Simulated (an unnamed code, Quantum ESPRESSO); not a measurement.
**Al3Os (Pm-3m): what goes wrong in a phonon run**

Wanted: the program's answer to mistakes in the inputs for Al3Os (Pm-3m).

Program: Quantum ESPRESSO 7.5. Level of theory: DFT PBE, scalar-relativistic, plane waves, SPMS norm-conserving pseudopotentials. Results are calculated unless marked as measured.

The structure was built from a prototype and need not be the compound's stable phase.

## 1. Set-up

It takes space group Pm-3m (No. 221, cubic). Conventional cell: a = 3.870 Å, b = 3.870 Å, c = 3.870 Å, α = 90.00°, β = 90.00°, γ = 90.00°. Nearest to Os lie 12 Al at 2.74 Å. Nearest to Al lie 4 Os at 2.74 Å and 8 Al at 2.74 Å. Farther neighbours are not listed.

## 2. Ground state

Perturbation theory inherits every error of the wavefunctions, so the threshold is set near the limit of the arithmetic. Occupations are smeared.

Input file scf.in:

```
&CONTROL
  calculation = 'scf'
  prefix      = 'x'
  outdir      = './tmp'
  pseudo_dir  = './pseudo'
  tprnfor     = .true.
  tstress     = .true.
/
&SYSTEM
  ibrav       = 1
  celldm(1)   = 7.31270425
  nat         = 4
  ntyp        = 2
  ecutwfc     = 60.0
  occupations = 'smearing'
  smearing    = 'mv'
  degauss     = 0.02
/
&ELECTRONS
  conv_thr         = 1.0d-12
  mixing_beta      = 0.7
  electron_maxstep = 100
/
ATOMIC_SPECIES
 Os    190.2300  Os.upf
 Al     26.9815  Al.upf
ATOMIC_POSITIONS crystal
 Os     0.000000000   0.000000000   0.000000000
 Al     0.000000000   0.500000000   0.500000000
 Al     0.500000000   0.000000000   0.500000000
 Al     0.500000000   0.500000000   0.000000000
K_POINTS automatic
 8 8 8 0 0 0
```

Started as:

```console
$ OMP_NUM_THREADS=1 mpirun -n 4 pw.x -nk 4 -in scf.in > scf.out
```

Log:

```text
[banners, grids, parts of the stress and lines that vanish by symmetry left out]
Program PWSCF v.7.5
     bravais-lattice index     =            1
     lattice parameter (alat)  =       7.3127  a.u.
[...]
kinetic-energy cutoff     =      60.0000  Ry
     charge density cutoff     =     240.0000  Ry
     scf convergence threshold =      1.0E-12
[...]
Exchange-correlation= PBE
                           (   1   4   3   4   0   0   0)
[...]
48 Sym. Ops., with inversion, found
[...]
number of k points=    35  Marzari-Vanderbilt smearing, width (Ry)=  0.0200
[...]
End of self-consistent calculation
[...]
the Fermi energy is    13.0579 ev
!    total energy              =    -213.69827557 Ry
[...]
convergence has been achieved in  12 iterations
[...]
atom    1 type  1   force =     0.00000000    0.00000000    0.00000000
     atom    2 type  2   force =     0.00000000    0.00000000    0.00000000
     atom    3 type  2   force =     0.00000000    0.00000000    0.00000000
     atom    4 type  2   force =     0.00000000    0.00000000    0.00000000
     Total force =     0.000000     Total SCF correction =     0.000000
[...]
total   stress  (Ry/bohr**3)                   (kbar)     P=       -0.01
[...]
XML data file, charge density, pseudopotentials, collected wavefunctions

   JOB DONE.
```

It took 10 s on 4 MPI ranks of Arm Neoverse V2, shared host; 41 s of CPU time.

This step gave:

```
volume per atom   : 14.49 Å³
pressure          : -0.001 GPa
gap on the k-mesh : 0 eV
```

The cell stands at -0.001 GPa, close enough for phonons.

## 3. Zone-centre response

At q = 0 one unit cell holds all displacements; symmetry groups them into irreducible representations that are solved one by one. With smeared occupations no response to a homogeneous field can be asked.

Input file ph.in:

```
phonons
&INPUTPH
  prefix       = 'x'
  outdir       = './tmp'
  fildyn       = 'g.dyn'
  tr2_ph       = 1.0d-18
  alpha_mix(1) = 0.4
  nmix_ph      = 8
/
0.000000000000 0.000000000000 0.000000000000
```

Started as:

```console
$ OMP_NUM_THREADS=1 mpirun -n 4 ph.x -nk 4 -in ph.in > ph.out
```

Log:

```text
[banners, grids, parts of the stress and lines that vanish by symmetry left out]
[banner, memory and clock lines left out]
Program PHONON v.7.5

     ./tmp/x.save/

     IMPORTANT: XC functional enforced from input :
     Exchange-correlation= PBE
                           (   1   4   3   4   0   0   0)
     Any further DFT definition will be discarded
     Please, verify this is what you really want

     G-vector sticks info

     Reading collected, re-writing distributed wavefunctions in ./tmp/

     Number and degeneracy of irreps per q-point
       N         xq(1)         xq(2)         xq(3)   N irreps
       1   0.000000000   0.000000000   0.000000000       4
        3   3   3   3

     Calculation of q =    0.0000000   0.0000000   0.0000000

     phonons

     bravais-lattice index     =            1
     lattice parameter (alat)  =       7.3127  a.u.
     unit-cell volume          =     391.0516 (a.u.)^3
     number of atoms/cell      =            4
     number of atomic types    =            2
     kinetic-energy cut-off    =      60.0000  Ry
     charge density cut-off    =     240.0000  Ry
     convergence threshold     =      1.0E-18
     beta                      =       0.4000
     number of iterations used =            8
     Exchange-correlation= PBE
                           (   1   4   3   4   0   0   0)

     celldm(1)=    7.31270  celldm(2)=    0.00000  celldm(3)=    0.00000
     celldm(4)=    0.00000  celldm(5)=    0.00000  celldm(6)=    0.00000

     crystal axes: (cart. coord. in units of alat)
               a(1) = (  1.0000  0.0000  0.0000 )
               a(2) = (  0.0000  1.0000  0.0000 )
               a(3) = (  0.0000  0.0000  1.0000 )

     reciprocal axes: (cart. coord. in units 2 pi/alat)
               b(1) = (  1.0000  0.0000  0.0000 )
               b(2) = (  0.0000  1.0000  0.0000 )
               b(3) = (  0.0000  0.0000  1.0000 )

     Atoms inside the unit cell:

     Cartesian axes

     site n.  atom      mass           positions (alat units)
        1  Os    190.2300   tau(    1) = (    0.00000    0.00000    0.00000  )
        2  Al     26.9815   tau(    2) = (    0.00000    0.50000    0.50000  )
        3  Al     26.9815   tau(    3) = (    0.50000    0.00000    0.50000  )
        4  Al     26.9815   tau(    4) = (    0.50000    0.50000    0.00000  )

     Computing dynamical matrix for
                    q = (   0.0000000   0.0000000   0.0000000 )

     49 Sym.Ops. (with q -> -q+G )

     G cutoff =  325.0929  (  24573 G-vectors)     FFT grid: ( 40, 40, 40)

     number of k points=    35  Marzari-Vanderbilt smearing, width (Ry)=  0.0200
                       cart. coord. in units 2pi/alat
        k(    1) = (   0.0000000   0.0000000   0.0000000), wk =   0.0039062
        k(    2) = (   0.0000000   0.0000000   0.1250000), wk =   0.0234375
        k(    3) = (   0.0000000   0.0000000   0.2500000), wk =   0.0234375
        [... further k-points left out ...]

     PseudoPot. # 1 for Os read from file:
     ./pseudo/Os.upf
     Pseudo is Norm-conserving + core correction, Zval = 16.0
     Using radial grid of 1338 points,  8 beta functions with:
                l(1) =   0
                l(2) =   0
                l(3) =   1
                l(4) =   1
                l(5) =   2
                l(6) =   2
                l(7) =   3
                l(8) =   3

     PseudoPot. # 2 for Al read from file:
     ./pseudo/Al.upf
     Pseudo is Norm-conserving + core correction, Zval =  3.0
     Using radial grid of 1872 points,  6 beta functions with:
                l(1) =   0
                l(2) =   0
                l(3) =   1
                l(4) =   1
                l(5) =   2
                l(6) =   2

     Mode symmetry, O_h (m-3m)  point group:

     Atomic displacements:
     There are    4 irreducible representations

     Representation     1      3 modes -  To be done

     Representation     2      3 modes -  To be done

     Representation     3      3 modes -  To be done

     Representation     4      3 modes -  To be done

     Alpha used in Ewald sum =   2.3000

     Representation #   1 modes #   1   2   3

     Self-consistent Calculation
      iter #   1   av.it.:   6.5
      thresh= 1.000E-02 alpha_mix =  0.400 |ddv_scf|^2 =  7.432E-08
      iter #   2   av.it.:  14.8
      thresh= 2.726E-05 alpha_mix =  0.400 |ddv_scf|^2 =  6.270E-10
      iter #   3   av.it.:  15.0
      thresh= 2.504E-06 alpha_mix =  0.400 |ddv_scf|^2 =  1.356E-10
      iter #   4   av.it.:  15.3
      thresh= 1.164E-06 alpha_mix =  0.400 |ddv_scf|^2 =  8.140E-12
      iter #   5   av.it.:  15.4
      thresh= 2.853E-07 alpha_mix =  0.400 |ddv_scf|^2 =  4.512E-14
      iter #   6   av.it.:  15.6
      thresh= 2.124E-08 alpha_mix =  0.400 |ddv_scf|^2 =  4.442E-15
      iter #   7   av.it.:  15.7
      thresh= 6.665E-09 alpha_mix =  0.400 |ddv_scf|^2 =  7.678E-17
      iter #   8   av.it.:  16.1
      thresh= 8.763E-10 alpha_mix =  0.400 |ddv_scf|^2 =  5.184E-19

     End of self-consistent calculation

     Convergence has been achieved

     Representation #   2 modes #   4   5   6

     Self-consistent Calculation
      iter #   1   av.it.:   5.2
      thresh= 1.000E-02 alpha_mix =  0.400 |ddv_scf|^2 =  1.287E-08
      iter #   2   av.it.:  14.6
      thresh= 1.134E-05 alpha_mix =  0.400 |ddv_scf|^2 =  4.337E-10
      iter #   3   av.it.:  14.5
      thresh= 2.082E-06 alpha_mix =  0.400 |ddv_scf|^2 =  1.177E-10
      iter #   4   av.it.:  15.0
      thresh= 1.085E-06 alpha_mix =  0.400 |ddv_scf|^2 =  7.071E-12
      iter #   5   av.it.:  14.8
      thresh= 2.659E-07 alpha_mix =  0.400 |ddv_scf|^2 =  5.092E-14
      iter #   6   av.it.:  15.6
      thresh= 2.257E-08 alpha_mix =  0.400 |ddv_scf|^2 =  2.040E-15
[...]
End of self-consistent calculation

     Convergence has been achieved

     Representation #   3 modes #   7   8   9

     Self-consistent Calculation
[...]
End of self-consistent calculation

     Convergence has been achieved

     Representation #   4 modes #  10  11  12

     Self-consistent Calculation
[...]
iter #   2   av.it.:  15.1
      thresh= 3.154E-06 alpha_mix =  0.400 |ddv_scf|^2 =  3.135E-10
      iter #   3   av.it.:  15.4
      thresh= 1.771E-06 alpha_mix =  0.400 |ddv_scf|^2 =  1.036E-11
      iter #   4   av.it.:  16.1
      thresh= 3.219E-07 alpha_mix =  0.400 |ddv_scf|^2 =  1.018E-12
      iter #   5   av.it.:  15.8
      thresh= 1.009E-07 alpha_mix =  0.400 |ddv_scf|^2 =  1.200E-14
      iter #   6   av.it.:  15.6
      thresh= 1.096E-08 alpha_mix =  0.400 |ddv_scf|^2 =  4.245E-16
      iter #   7   av.it.:  16.0
      thresh= 2.060E-09 alpha_mix =  0.400 |ddv_scf|^2 =  7.632E-18
      iter #   8   av.it.:  15.9
      thresh= 2.763E-10 alpha_mix =  0.400 |ddv_scf|^2 =  3.894E-20

     End of self-consistent calculation

     Convergence has been achieved

     Number of q in the star =    1
     List of q in the star:
          1   0.000000000   0.000000000   0.000000000

     Diagonalizing the dynamical matrix

     q = (    0.000000000   0.000000000   0.000000000 )

 **************************************************************************
     freq (    1) =       0.033132 [THz] =       1.105149 [cm-1]
     freq (    2) =       0.033132 [THz] =       1.105149 [cm-1]
     freq (    3) =       0.033132 [THz] =       1.105149 [cm-1]
     freq (    4) =       4.349232 [THz] =     145.074774 [cm-1]
     freq (    5) =       4.349232 [THz] =     145.074774 [cm-1]
     freq (    6) =       4.349232 [THz] =     145.074774 [cm-1]
     freq (    7) =       7.155892 [THz] =     238.694853 [cm-1]
     freq (    8) =       7.155892 [THz] =     238.694853 [cm-1]
     freq (    9) =       7.155892 [THz] =     238.694853 [cm-1]
     freq (   10) =      10.999338 [THz] =     366.898436 [cm-1]
     freq (   11) =      10.999338 [THz] =     366.898436 [cm-1]
     freq (   12) =      10.999338 [THz] =     366.898436 [cm-1]
 **************************************************************************

     Mode symmetry, O_h (m-3m)  point group:

     freq (   1-   3) =          1.1  [cm-1]   --> T_1u G_15  G_4- I
     freq (   4-   6) =        145.1  [cm-1]   --> T_1u G_15  G_4- I
     freq (   7-   9) =        238.7  [cm-1]   --> T_2u G_25  G_5-
     freq (  10-  12) =        366.9  [cm-1]   --> T_1u G_15  G_4- I
```

It took 4.1 min on 4 MPI ranks.

Read from the output:

```
largest acoustic frequency at the zone centre before the sum rule : 1.11 cm⁻¹
highest optical zone-centre mode (no LO-TO term)                  : 366.9 cm⁻¹
lowest optical zone-centre mode                                   : 145.1 cm⁻¹
```

The acoustic modes at Γ come out as far as 1.1 cm⁻¹ from zero, where they should vanish, a small numerical error.

## 4. Self-consistent run for the response: a wrong count of atoms

A fault is put into the input on purpose.

scf.in, as its differences from that of step 2:

```diff
@@ -11,3 +11,3 @@
   celldm(1)   = 7.31270425
-  nat         = 4
+  nat         = 5
   ntyp        = 2
@@ -19,5 +19,5 @@
 &ELECTRONS
-  conv_thr         = 1.0d-12
+  conv_thr         = 1.0d-10
   mixing_beta      = 0.7
-  electron_maxstep = 100
+  electron_maxstep = 60
 /
```

Started as:

```console
$ OMP_NUM_THREADS=1 mpirun -n 4 pw.x -nk 4 -in scf.in > scf.out
```

Log:

```text
[banner, memory and clock lines left out]
Program PWSCF v.7.5

 %%%%%%%%%%%%%%%%%%%%%%%%%%%%%%%%%%%%%%%%%%%%%%%%%%%%%%%%%%%%%%%%%%%%%%%%%%%%%%
     Error in routine read_cards (5):
     wrong number of columns in ATOMIC_POSITIONS
 %%%%%%%%%%%%%%%%%%%%%%%%%%%%%%%%%%%%%%%%%%%%%%%%%%%%%%%%%%%%%%%%%%%%%%%%%%%%%%

     stopping ...
```

Elapsed: 0.5 s, on 4 MPI ranks.

The program refused the input: “Error in routine read_cards (5): wrong number of columns in ATOMIC_POSITIONS”.

The fault: a wrong count of atoms.

The count has to match the list of positions.

## 5. Zone-centre response: a field response of a metal

A fault is put into the input on purpose.

It starts from a fresh copy of the ground state of step 2.

ph.in, as its differences from that of step 3:

```diff
@@ -4,4 +4,5 @@
   outdir       = './tmp'
-  fildyn       = 'g.dyn'
+  fildyn       = 'b.dyn'
   tr2_ph       = 1.0d-18
+  epsil        = .true.
   alpha_mix(1) = 0.4
```

Started as:

```console
$ OMP_NUM_THREADS=1 mpirun -n 4 ph.x -nk 4 -in ph.in > ph.out
```

Log:

```text
[banner, memory and clock lines left out]
Program PHONON v.7.5

     ./tmp/x.save/

     IMPORTANT: XC functional enforced from input :
     Exchange-correlation= PBE
                           (   1   4   3   4   0   0   0)
     Any further DFT definition will be discarded
     Please, verify this is what you really want

     G-vector sticks info

     Reading collected, re-writing distributed wavefunctions in ./tmp/

 %%%%%%%%%%%%%%%%%%%%%%%%%%%%%%%%%%%%%%%%%%%%%%%%%%%%%%%%%%%%%%%%%%%%%%%%%%%%%%
     Error in routine phq_readin (1):
     no elec. field with metals
 %%%%%%%%%%%%%%%%%%%%%%%%%%%%%%%%%%%%%%%%%%%%%%%%%%%%%%%%%%%%%%%%%%%%%%%%%%%%%%

     stopping ...
```

It took 0.76 s on 4 MPI ranks.

The program refused the input: “Error in routine phq_readin (1): no elec. field with metals”.

The fault: a field response of a metal.

A metal screens a static field, so ε∞ and Born charges aren't defined; the key has to go.

## 6. Summary of results

```yaml
a_wrong_count_of_atoms_pw_x: refused: Error in routine read_cards (5): wrong number of columns in ATOMIC_POSITIONS
a_field_response_of_a_metal_ph_x: refused: Error in routine phq_readin (1): no elec. field with metals
```

An error message ends the chain for a wrong count of atoms and a field response of a metal.

[Host names and launcher messages were left out of these logs when they were recorded.]

[Logs are printed without paths, hosts, clocks, repeated set-up lines and the standing remarks that a program may print on its own settings, such as how far it seeks lower states.]

[Hosts, paths, dates, database ids (printed as entryN), source tags and the programs' standing remarks are cut or masked in the printed files.]
